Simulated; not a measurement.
# BiBr3 bilayer (AB) in a perpendicular field, part 4 of 4

What dipole does a perpendicular field induce in the BiBr3 bilayer (AB), and does the gap follow? A positive field points along +c.

Plane-wave DFT, PBE-D3(BJ), built-in PAW.

So far, gap on the k-mesh (eV): step 2 (relaxing the slab) 2.87; step 7 (single point, field 0.25 V/Å) 2.56; step 8 (atoms held, field -0.25 V/Å) 2.56; step 10 (relaxing in the field, field 0.1 V/Å) 2.81; step 11 (relaxing in the field, field -0.1 V/Å) 2.81.

**12. Response, atoms relaxed (continued)**

Electrons, planar mean, per unit field. Induced electron density against z:

```tsv
z (Å)	induced electron density (e/Å³ per V/Å)
4.5	1.8e-6
5.0	7.8e-6
5.5	2.8e-5
6.0	9.5e-5
6.5	3.1e-4
7.0	9.3e-4
7.5	0.00259
8.0	0.00583
8.5	0.00439
9.0	2.8e-4
9.5	-0.00631
10.0	-0.0246
10.5	-0.0150
11.0	0.0244
11.5	0.0189
12.0	0.00331
12.5	-0.00110
13.0	-0.00697
13.5	-0.00391
14.0	0.00120
14.5	0.00642
15.0	0.00378
15.5	-2.2e-4
16.0	-0.00950
16.5	-0.0288
17.0	-0.00703
17.5	0.0276
18.0	0.0133
18.5	0.00171
19.0	-0.00158
19.5	-0.00661
20.0	-0.00413
20.5	-0.00160
21.0	-5.5e-4
21.5	-1.8e-4
22.0	-5.2e-5
22.5	-1.5e-5
23.0	-3.9e-6
23.5	-1.1e-6
```

The induced dipole is that of a conductor 10.30 Å thick.

**13. A changed input**

This step: plane-wave DFT, PBE-D3(BJ), built-in PAW.

A run with a changed input: it repeats the earlier run at 0.03 V/Å with scf.n_extra_bands to 1 and accuracy to low.

Contents of input.yaml:

```yaml
crystal:
  lattice:
    - [7.158022115, 0.0, 0.0]
    - [-3.5790110575, 6.1990289925, 0.0]
    - [0.0, 0.0, 27.7567914881]
  atoms:
    - { symbol: Br, position: [0.6553737591, -0.0010688409, 0.3242449692] }
    - { symbol: Br, position: [0.0010688409, 0.6564426, 0.3242449692] }
    - { symbol: Br, position: [0.3435574, 0.3446262409, 0.3242449692] }
    - { symbol: Bi, position: [0.3333333333, 0.6666666667, 0.3849580621] }
    - { symbol: Bi, position: [0.6666666667, 0.3333333333, 0.3846778285] }
    - { symbol: Br, position: [0.3391784115, 0.0011769859, 0.4444941918] }
    - { symbol: Br, position: [-0.0011769859, 0.3380014256, 0.4444941918] }
    - { symbol: Br, position: [0.6619985744, 0.6608215885, 0.4444941918] }
    - { symbol: Br, position: [0.3274882552, 0.3321563474, 0.5555058082] }
    - { symbol: Br, position: [0.6678436526, 0.9953319078, 0.5555058082] }
    - { symbol: Br, position: [0.0046680922, 0.6725117448, 0.5555058082] }
    - { symbol: Bi, position: [0.0, 0.0, 0.6153221715] }
    - { symbol: Bi, position: [0.3333333333, 0.6666666667, 0.6150419379] }
    - { symbol: Br, position: [0.0112929076, 0.3344021742, 0.6757550308] }
    - { symbol: Br, position: [0.6655978258, 0.6768907334, 0.6757550308] }
    - { symbol: Br, position: [0.3231092666, 0.9887070924, 0.6757550308] }
kpoints:
  mp_grid: { grid: [12, 12, 1] }
  band_path:
    path: [[0, 0, 0], [0.5, 0, 0], [0.33333333, 0.33333333, 0], [0, 0, 0]]
    npoints: 16
hamiltonian:
  xc: pbe
  dispersion: d3bj
scf:
  occupations: { method: fermi_dirac, width: 0.05 }
  convergence: { dr2_threshold: 1.0e-10 }
  n_extra_bands: 1
efield:
  axis: 3
  dipole_correction: true
  ramp_position: 0.97
  ramp_width: 0.06
  amplitude: 0.03
output:
  write_potential: true
  write_density: true
  volumetric_format: npy
accuracy: low
```

Launch:

```bash
$ dft run input.yaml --threads 4 --pin off --max-ram 12288MiB --backend cpu --events-out ev --progress --plain --runs-dir out
```

Numbers of over 12 decimals in the logs are rounded to 6 here.

Log:

```text
[...]
Crystal: 16 atoms, lattice volume = 1231.646 Å³
Basis set: ecut = 420 eV, 24015 PW (Γ)
Bands: 73, of which v1, the nominal top of the filled ones, is band 72 counted from 1 (71 counted from 0)
Symmetry: 3 space group operations
k-points: 26 of 144 (time reversal used)
[...]
SCF iter   1: F=—  HF=-83003.070459 eV  |F-HF|=—  |Δ(HF+E_count)|=         —  Δρ=1.78e-2  dr2=1.15e1  ethr=3.10e-3  p=0.085 e·Å  D=1.25e-2 V/Å  ΔV_dip=-0.35 eV  dr2_dipole=2.65e-4  V_vac-E_F(+/−)=5.49/5.07 eV  ⟨swp⟩=6.0  Hψ=7898  notcnv=0
[...]
SCF iter  13: F=-82999.879964 eV  HF=-82999.879964 eV  |F-HF|=5.82e-11  |Δ(HF+E_count)|=  2.33e-10  Δρ=2.97e-8  dr2=2.82e-11  ethr=1.00e-12  p=0.072 e·Å  D=1.05e-2 V/Å  ΔV_dip=-0.29 eV  dr2_dipole=4.30e-15  V_vac-E_F(+/−)=5.81/5.34 eV  ⟨swp⟩=6.8  Hψ=8047  notcnv=0
SCF 1 converged in 13 iterations: F = -82999.879964 eV  dr2 = 2.82e-11
[...]
SCF converged after 13 iterations
Free energy (F): -82999.879964 eV
[...]
Internal energy: -82999.879964 eV  (E = F + TS)
E sigma→0 (E₀):  -82999.879964 eV
Fermi energy:    -1.120766 eV
Dipole field:    D = 0.010526 V/Å  (p = 0.071646 e·Å, saw-weighted, corrected)
Work function:   not extracted (applied field tilts the vacuum); planar V_es + V_field profile in the machine report
[...]
--- Band table (eV; the first three rows and the last of 26) ---
  k-point 0: bands = [... 68 lower, -3.0328, -2.8513, -2.7585, -2.6357, 0.2228]
  k-point 1: bands = [... 68 lower, -2.9460, -2.8076, -2.7485, -2.6321, 0.2762]
  k-point 2: bands = [... 68 lower, -2.8672, -2.7464, -2.7172, -2.6339, 0.4040]
  k-point 25: bands = [... 68 lower, -2.9556, -2.8511, -2.8156, -2.7637, 0.6112]
```

It took 3 min on 4 threads of Arm Neoverse V1, shared host; peak memory 3.9 GiB; 12 min of CPU time.

```tsv
quantity	this run	earlier run	difference
dipole along the normal (e·Å)	0.07165	0.07165	-7.0e-7
gap along the path (eV)	2.854	2.854	1.0e-6
smallest direct gap along the path (eV)	2.859	2.859	1.0e-6
gap on the k-mesh (eV)	2.855	2.855	2.3e-7
```

Nothing in the table moves by 0.01 in its unit (for the dipole 0.5 % and 5e-5 e·Å).

The change did no harm here.

**14. The same run with other settings**

An input spoilt on purpose, to show how the run answers: it repeats the earlier run at 0.03 V/Å with scf.convergence.dr2_threshold from 1e-10 to 0.0, and scf.max_iter set to 50.

Changes to input.yaml since step 13:

```diff
@@ -32,4 +32,4 @@
   occupations: { method: fermi_dirac, width: 0.05 }
-  convergence: { dr2_threshold: 1.0e-10 }
-  n_extra_bands: 1
+  convergence: { dr2_threshold: 0.0 }
+  max_iter: 50
 efield:
@@ -44,2 +44 @@
   volumetric_format: npy
-accuracy: low
```

Log:

```text
Error: invalid value for `scf.convergence.dr2_threshold`: must be finite and > 0; got 0 eV
```

The job ended after 0.03 s (4 threads; peak memory 0.031 GiB).

The program refused the input before any cycle.

The program's message: “Error: invalid value for `scf.convergence.dr2_threshold`: must be finite and > 0; got 0 eV”

The fault put into the input: a threshold that can't be met.

**15. Summary of results**

```json
{
  "gap without field": "2.86 eV",
  "ionisation energy, upper face": "7.10 eV",
  "electron affinity, upper face": "4.24 eV",
  "equivalent conductor thickness, atoms held": "9.74 Å",
  "equivalent conductor thickness, atoms relaxed": "10.3 Å"
}
```

The induced dipole equals that of a perfect conductor 9.74 Å thick, while the outer atoms lie 9.76 Å apart; an out-of-plane ε follows only once a thickness t is chosen, by 1 − 1/ε = 9.74 Å / t. The gap goes from 2.86 eV to 2.56 eV at -0.25 V/Å. In a field the lowest empty level of a wide-gap layer can be a state in the vacuum, whose place depends on the cell. Letting the atoms follow the field adds 0.56 Å to the equivalent conductor thickness: the ionic part of the response. With the field reversed the gap is 2.56 eV at 0.25 V/Å. Semilocal functionals give gaps that are too small, and excitons are not included. Spin-orbit coupling is left out, which matters for the bands of elements this heavy.

[Logs are printed without paths, hosts, clocks, repeated set-up lines and the standing remarks that a program may print on its own settings, such as how far it seeks lower states.]

[Hosts, paths, dates, database ids (printed as entryN), source tags and the programs' standing remarks are cut or masked in the printed files.]

[Maps of the electrostatic potential energy from the program leave out the sawtooth potential of an applied field or a dipole correction, so their vacuum need not be flat; planar profiles and work functions include it.]
